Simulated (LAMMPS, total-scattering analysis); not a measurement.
# Bridging oxygens and Qⁿ classes in the glass 75 SiO₂ – 10 SnO₂ – 15 BaO, counted from composition

## Problem

In a silicate glass, an oxygen shared by two SiO₄ tetrahedra holds the network together, while an oxygen bound to only one ends it. The balance between the two bears on viscosity, chemical durability and the mobility of ions, so a glass maker would like to know it from the recipe, before anything is melted.

The glass 75 SiO₂ – 10 SnO₂ – 15 BaO (mol %) is represented by a simulation cell with the contents below. Si is taken as the only network former, and Sn and Ba as modifiers. The shares of free oxygens (bound to no Si) and of triclusters (bound to three) come from a classical melt-quench simulation and are needed only in part (d).

| quantity | symbol | value | unit | origin |
| --- | --- | --- | --- | --- |
| atoms of Si in the cell | N_Si | 158 | – | from the composition of the simulated cell |
| atoms of O in the cell | N_O | 388 | – | from the composition of the simulated cell |
| share of free oxygens | f_0 | 1.5 | % | computed [1] |
| share of oxygens with three formers | f_3 | 0.30 | % | computed [1] |

[1] Computed: LAMMPS, classical molecular dynamics, Morse and Coulomb pair potential with partial charges (Pedone and co-workers, 2006).

(a) How many oxygens can bridge two tetrahedra, and what share is non-bridging?

(b) How many bridges has a mean tetrahedron, and is the network rigid by a count of constraints?

(c) What share of the tetrahedra has four bridges (class Q⁴) if the non-bridging oxygens are placed at random, and what share if they avoid each other?

(d) Does the simulated glass bear these counts out, and what do free oxygens and triclusters change?

## Solution

### Counting the Si–O bonds from both ends

Let T be the number of formers, here T = N_Si = 158. If each has four oxygen neighbours, the cell holds 4T Si–O bonds. If every oxygen has either one or two Si neighbours, then

N_BO + N_NBO = N_O

2N_BO + N_NBO = 4T

Eliminating N_BO gives

N_NBO = 2N_O − 4T = 2 × 388 − 4 × 158 = 144

f_NBO = N_NBO/N_O = 144/388 = 37.1 %

The other 388 − 144 = 244 oxygens are bridging. In pure SiO₂, N_O = 2T and the formula gives no non-bridging oxygen, as it must. Each oxygen brought in by SnO₂ or BaO creates two.

### Bridges per tetrahedron and rigidity

Each non-bridging oxygen takes one bridge from one tetrahedron:

N_NBO/T = 144/158 = 0.911

n̄ = 4 − N_NBO/T = 4 − 0.911 = 3.09

For rigidity, an atom with r ≥ 2 bonds carries r/2 bond-length constraints, since each bond is shared by two atoms, and 2r − 3 independent angular ones:

n_c = r/2 + (2r − 3)

This is 7 for Si and 2 for a bridging oxygen. A non-bridging oxygen has one bond and no angle, hence ½. Averaged over the Si and O atoms,

n_c = (7 × 158 + 2 × 244 + ½ × 144)/(158 + 388) = (1594 + 72)/546 = 3.05

The threshold is 3, the number of coordinates of an atom, so the network comes out just rigid. The margin is too thin to trust. The Si–O–Si angle is soft in silicates, and dropping its constraint at all 244 bridging oxygens would lower n_c by about 0.45, well below the threshold. The constraints of the modifier ions, left out here, would act the other way.

### Two ways to spread the bridges

If each corner bridges independently of the others, its probability of doing so is

p = n̄/4 = 3.09/4 ≈ 0.772

and the binomial law gives for four bridging corners

Q⁴ (random) = p⁴ = 0.772⁴ = 35.5 %

If the non-bridging oxygens avoid each other as far as they can, only Q³ and Q⁴ occur. With a share x of Q⁴ the mean is n̄ = 3 + x, so

Q⁴ (avoiding) = n̄ − 3 = 3.09 − 3 = 9 %

### Free oxygens and triclusters

The simulation was run in LAMMPS with a fitted pair potential of Morse and Coulomb terms. It is neither an electronic-structure calculation nor a measurement. Neighbours are counted within the first minimum of each pair function.

Oxygens by number of formers bound, simulated glass (computed: LAMMPS, classical molecular dynamics, Morse and Coulomb pair potential with partial charges (Pedone and co-workers, 2006)):

| formers bound | share (%) |
| --- | --- |
| 0 | 1.50 |
| 1 | 34.3 |
| 2 | 63.9 |
| 3 or more | 0.300 |

Let N₀, N₁, N₂ and N₃ be the numbers of oxygens with that many Si neighbours. The two balances become N₀ + N₁ + N₂ + N₃ = N_O and N₁ + 2N₂ + 3N₃ = 4T, from which

N₁ + 2N₀ − N₃ = 2N_O − 4T

A free oxygen therefore replaces two non-bridging ones, and a tricluster adds one. As shares of all oxygens,

f₁ = f_NBO − 2f₀ + f₃ = 37.1 − 2 × 1.5 + 0.30 = 34.4 %

The distribution of the simulated tetrahedra over the classes is as follows.

Qⁿ classes over all tetrahedra, simulated glass (computed: LAMMPS, classical molecular dynamics, Morse and Coulomb pair potential with partial charges (Pedone and co-workers, 2006)):

| n | share (%) |
| --- | --- |
| 0 | 0 |
| 1 | 1.30 |
| 2 | 16.5 |
| 3 | 47.5 |
| 4 | 34.8 |

| quantity | by hand | reference | unit | hand value less reference |
| --- | --- | --- | --- | --- |
| share of non-bridging oxygens | 37.1 | 34.3 (a) | % | +2.8 |
| the same with free oxygens and triclusters counted | 34.4 | 34.3 (a) | % | +0.10 |
| mean number of bridges | 3.09 | 3.16 (a) | – | −0.070 |
| share of Q4, random model | 35.5 | 34.8 (a) | % | +0.70 |
| share of Q4, two-class model | 9.00 | 34.8 (a) | % | −25.8 |

(a) Full calculation, as in [1].

### What the simulation confirms

The simple count puts the non-bridging share 2.8 points too high. The free oxygens, rare as they are, account for this, because each counts twice. The corrected figure agrees with the simulation within rounding, but it is not an independent prediction: f₀ and f₃ come from the same run, and the balance must close if Si has four neighbours on average. What the closure shows is that it does. The low value of n̄ is the same error seen per tetrahedron.

The simulation clearly rejects strict avoidance. It has 16.5 % Q² and 1.30 % Q¹, classes which that model leaves empty, and far more Q⁴ than the model allows.

The random model agrees on Q⁴, though more closely than it deserves. Its share goes as n̄⁴, so the simulated n̄ of 3.16, about 2 % higher, would raise it by some 3 points to about 39 %. The simulated share then lies about 4 points below. For 158 independent tetrahedra the statistical scatter is √(0.35 × 0.65/158), also about 4 points, but only roughly half that when the total number of bridges is fixed. A weak tendency to avoidance is thus suggested but not established by this cell.

Nearly random classes are usual at simulation cooling rates, which freeze in the disorder of a hot melt. A glass cooled slowly in the laboratory may be more ordered.

### The limiting input: what counts as a former

The atom counts of the cell are exact. The doubtful input is the decision to leave Sn out of T. Sn⁴⁺ binds oxygen strongly and acts in part as a former, yet an Si–O–Sn link is counted here as non-bridging. The simulation was analysed by the same convention, so the comparison cannot test it.

At fixed N_O, every additional four-coordinated former removes four non-bridging oxygens. The cell holds about 20 Sn. Counting them all as four-coordinated formers would remove about 80 of the 144 and bring the share down to about 16 %; with six bonds to each Sn, about 6 % would remain. In the simulation most Sn atoms have five or six oxygen neighbours, which puts the share between these two figures, at about 10 %. The 37.1 % therefore describes the silicon–oxygen network alone, and as a measure of how firmly the whole glass is linked it is an upper estimate of the broken connections.

Measured cost of a run of the study that this comes from (LAMMPS, dynamics of 20859 steps in all, Ba16Si79Sn10O194, 598 atoms): 45 s on 1 thread of AMD EPYC 9B45 (Zen 5), shared host.
